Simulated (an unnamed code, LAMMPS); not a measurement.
# Glassy 54SiO2-18MgO-26ZnO-3NiO (mol %) (99 atoms) in motion, part 3 of 3

Aim: follow glassy 54SiO2-18MgO-26ZnO-3NiO (mol %) (99 atoms) for a short time with forces from DFT, then look at structure and electrons in the last frame.

unnamed code; Kohn-Sham DFT, revPBE, PAW (set soft_2), plane waves.

The cell: 21 Si, 7 Mg, 10 Zn, 1 Ni and 60 O. The quench rate of 10 K/ps is orders of magnitude faster than experiment. The network of bonds at the start is that of the classical potential that made the cell. Without a Hubbard term or exact exchange, open shells on Ni are likely too delocalised. Only the Γ point is sampled, in a cell whose shortest periodic width is 11 Å.

So far, density (g/cm³): step 4 (structure statistics late in the run) 3.09.

### 5. Single point at the last frame (continued)

Spin density in the bc plane at fractional x = 0.211, with atoms of Si and Mg and Zn and O within 0.2 Å of it.

Values in units of 1e-4 e/Å³, 13 rows by 16 columns, each cell a mean:
```
 0.0  0.0  0.0  0.0  0.2  0.1  0.0  0.0  0.1  1.7  6.1  0.8 -0.3 -0.3 -0.1  0.0
 0.0  0.0  0.0  0.3  1.2  0.4  0.0  0.0  0.0  0.1  0.1  0.0 -4.3 -0.6 -0.2 -0.1
 0.0  0.0  0.0  0.0  0.4  0.2  0.0  0.0  0.0  0.0 -0.1  0.1  0.1 -0.2  0.0  0.0
 0.1  0.0  0.0  0.0  0.1  0.4  0.0  0.0  0.0 -0.1 -0.1  0.0  0.2  0.2  0.0  0.0
 0.3 -0.4 -0.2  0.0  0.0  0.3  0.2  0.0  0.0  0.0  0.1  0.0  0.0  0.0  0.0  0.1
-0.1 -0.3 -0.1  0.0  0.0  0.0  0.1  0.0  0.1  0.0  0.0  0.0  0.0  0.0  0.0  0.0
 0.0  0.0  0.0  0.0  0.0  0.0  0.3  0.1  1.0  1.4  0.1  0.2  0.3  0.1  0.0  0.0
 0.0  0.0  0.0  0.0  0.0  0.0  0.0  0.0  0.3  2.7  0.2  0.3  0.5  0.2  0.0  0.0
 0.0  0.0  0.7  0.4  0.0  0.0  0.0  0.0  0.0  0.0  0.0  0.0  0.1  0.1  0.0  0.0
 0.0  0.1  0.4  0.1  0.0  0.0  0.0  0.0  0.0  0.0  0.0  0.0  0.0  0.0  0.0  0.0
 0.0  0.0  0.0  0.0  0.0  0.0  0.0  0.0  0.0  0.0  0.0  0.0  0.0  0.0  0.0  0.0
 0.0  0.0  0.0  0.2  0.0  0.0  0.0  0.0  0.0  0.0  0.0  0.0  0.0  0.0  0.0  0.0
 0.0  0.0  0.0  0.0  0.0  0.0  0.0  0.0  0.0  0.7  0.6  0.0  0.0  0.0  0.0  0.0
```
Columns run along b (10.9 Å), rows up along c (10.9 Å). Atoms in or near the plane, at fractional coordinates: Si at (0.52, 0.01), Mg at (0.86, 0.18), Zn at (0.41, 0.50), O at (0.34, 0.68), O at (0.57, 0.46).

ELF of down spins in the bc plane at fractional x = 0.211, with atoms of Si and Mg and Zn and O within 0.2 Å of it. It is the smooth field of the valence electrons, not physical close to the nuclei.

Ten even steps from '_' (0.00) to '@' (0.85), each cell a mean:
```
------::::--====::..____::==++--..--@@@@%%@@@@**..__________..
**##++--..--++++--..__..==**##**----##%%%%%%%%==__..::..____--
**##++::::**@@%%**::__::++####++::..==##@@@@**::--++##++::__::
--==::..::**%%%%++::....--====::____..==++==::==##@@@@%%++____
________..==**++::..::--::::..______..........++%%@@@@@@**..__
__________........==##%%**--..______..--++++----++##%%##==____
--==++--______::++%%%%@@@@**::______::**%%%%**::....--::____..
##@@%%**..____--%%@@**##@@##--____..==##%%%%++::__________..==
@@@@@@**..____..##@@@@@@%%++..______--**##**--......______::**
%%@@%%**::______::++++==--......__..::----::::======::____..++
==++==::........__......____....--++**++::..==****==::______::
__........::----::....________--##%%@@@@++..--====::..________
______....::====--....______..++@@++**@@%%--::::..____________
________....::::::____........++@@%%%%@@##::..________________
____..::----::..______________--##@@@@%%==..__________________
__::**%%@@%%##==..__..::::..____::==++--..________......______
__==%%@@%%##@@##::..::====::______________________......______
__--##@@@@%%%%**::__..::::____________________________________
__..==**##**++--..____________::--::..____________::====::____
______..::::--::..__________::==++++--..________..==--====____
______..==##%%%%**--________::==++++--..__________::----..____
______::##@@%%@@@@**..____..::--==--::..____________........__
______::**%%%%%%@@##::____::::::....::----==--____..--====::__
______..++%%%%%%##==____..::::..::..**%%%%@@%%--____..::::____
```
Columns run along b (10.9 Å), rows up along c (10.9 Å). Atoms in or near the plane, at fractional coordinates: Si at (0.52, 0.01), Mg at (0.86, 0.18), Zn at (0.41, 0.50), O at (0.34, 0.68), O at (0.57, 0.46).

Mean Löwdin charges: Mg +1.65, Ni +1.16, O -0.93, Si +1.69, Zn +1.47 e (they miss 1.1 % of the electrons, so they add up to more than the cell's charge). The cell holds a total moment of 2 μB.

Local excerpt of 12 atoms (numbers count through the whole input) about O73, which has 4 bonded neighbours where the commonest count for O is 2; x, y, z are measured from there.

```csv
atom,x,y,z,distance (Å),bonds,Löwdin charge (e),moment (μB),Fx,Fy,Fz (eV/Å)
O73,0.00,0.00,0.00,0.00,4,-1.05,0.00,-0.27,0.17,0.35
Si3,-0.27,0.19,-1.60,1.63,4,1.68,0.00,1.40,-1.05,1.36
Mg22,0.16,-0.47,1.88,1.95,4,1.63,0.00,-0.64,-0.01,0.06
Zn37,2.06,-0.66,0.04,2.17,5,1.48,0.00,0.70,0.06,-0.58
Zn31,0.91,2.15,0.30,2.36,5,1.51,0.00,-0.21,-0.92,0.28
O95,1.27,-0.62,-1.95,2.41,3,-0.82,0.00,-0.82,0.80,-2.17
O54,-0.19,1.77,-1.78,2.52,3,-0.98,0.00,-0.22,0.80,-0.50
O46,0.80,1.44,2.19,2.74,3,-1.01,0.00,1.18,0.66,1.08
O67,-1.46,-0.65,-2.28,2.79,2,-0.80,0.00,-0.19,-0.44,-0.85
O89,-1.75,-0.93,2.07,2.87,3,-1.04,0.00,-0.95,-0.63,-0.18
O47,1.67,-1.70,1.70,2.93,4,-1.25,0.00,0.30,0.15,0.95
O96,2.65,1.32,-0.20,2.97,3,-1.01,0.00,0.33,0.04,0.18
```

The column of bonds counts only the pairs O-Si within 2.16 Å, O-Zn within 2.43 Å, O-Mg within 2.48 Å, O-Ni within 2.53 Å; other neighbours, such as metal atoms beside each other in a compound, aren't counted, and periodic images can show an atom twice.

### 6. What came out

```yaml
mean_temperature_second_half: 423.9 K
temperature_swing_second_half: 14.25 K
slope_of_the_conserved_energy_against_time_by_least_squares: -0.2685 meV/atom/ps
free_energy_per_atom: -1011.6357 eV/atom
pressure: 1.992 GPa
r_m_s_force_component: 0.8672 eV/Å
spacing_of_highest_filled_and_lowest_empty_level: 1.346 eV
wall_time_of_the_2_dft_runs: 5.8 min
```

In words: Over the second half of 90 fs the temperature averages 424 K with swings of 14 K r.m.s. The conserved energy stays within 0.15 meV/atom, peak to peak. The mean temperature of 424 K lies well off the 300 K of the input, so the thermostat hasn't yet brought the run to equilibrium. The count of bonds goes from 154 in the first frame to 157 in the last, by one set of cutoffs: 1 pairs passed out of them and 4 came within. The run spans 0.09 ps, too short for its means to be equilibrium values. Counting bonds as in the table, 57 % of Mg atoms have 4, all Ni atoms have 4, 48 % of O atoms have 2 and all Si atoms have 4 bonded neighbours. Counting bonds to Si alone, not to Ni and Zn, 45 % of the oxygens join two of these atoms and 50 % one; 5 % join none.

Filled and empty levels are parted by 1.35 eV (at Γ alone); a semilocal functional tends to put such gaps too low. In a disordered cell it changes from sample to sample, and tail or defect levels can set it. The cell holds a total moment of 2 μB.

**Limits.** The starting topology of bonds comes from the classical model; in DFT 1 of its 154 bonded pairs passed out of the cutoffs and 4 came within them. The run was spin polarised, started with a moment on one atom, ending at 2.0 μB in the cell; that starting order needn't be the real material's, and it bears on forces, charges and levels. With open d shells in the cell, the gap can be one between d levels of these ions, not the gap of the host. The pressure of 2.0 GPa is that of one thermal frame at a volume set beforehand, without the kinetic term.

Measured cost of this study's runs, whether or not they are used above (Mg7Zn10Si21NiO60, 99 atoms), on shared hosts:

| program | run | level | k-mesh | cutoff | hardware | wall time |
| --- | --- | --- | --- | --- | --- | --- |
| unnamed code | dynamics of 90 steps | revPBE, spin-polarised | 1×1×1 | 420 eV | 8 threads of AMD EPYC 9R45 (Zen 5) | 5.5 min |
| unnamed code | SCF and DOS | revPBE, spin-polarised | 1×1×1 | 420 eV | 8 threads of AMD EPYC 9R45 (Zen 5) | 16 s |

[Logs are printed without paths, hosts, clocks, repeated set-up lines and the standing remarks that a program may print on its own settings, such as how far it seeks lower states.]

[Hosts, paths, dates, database ids (printed as entryN), source tags and the programs' standing remarks are cut or masked in the printed files.]
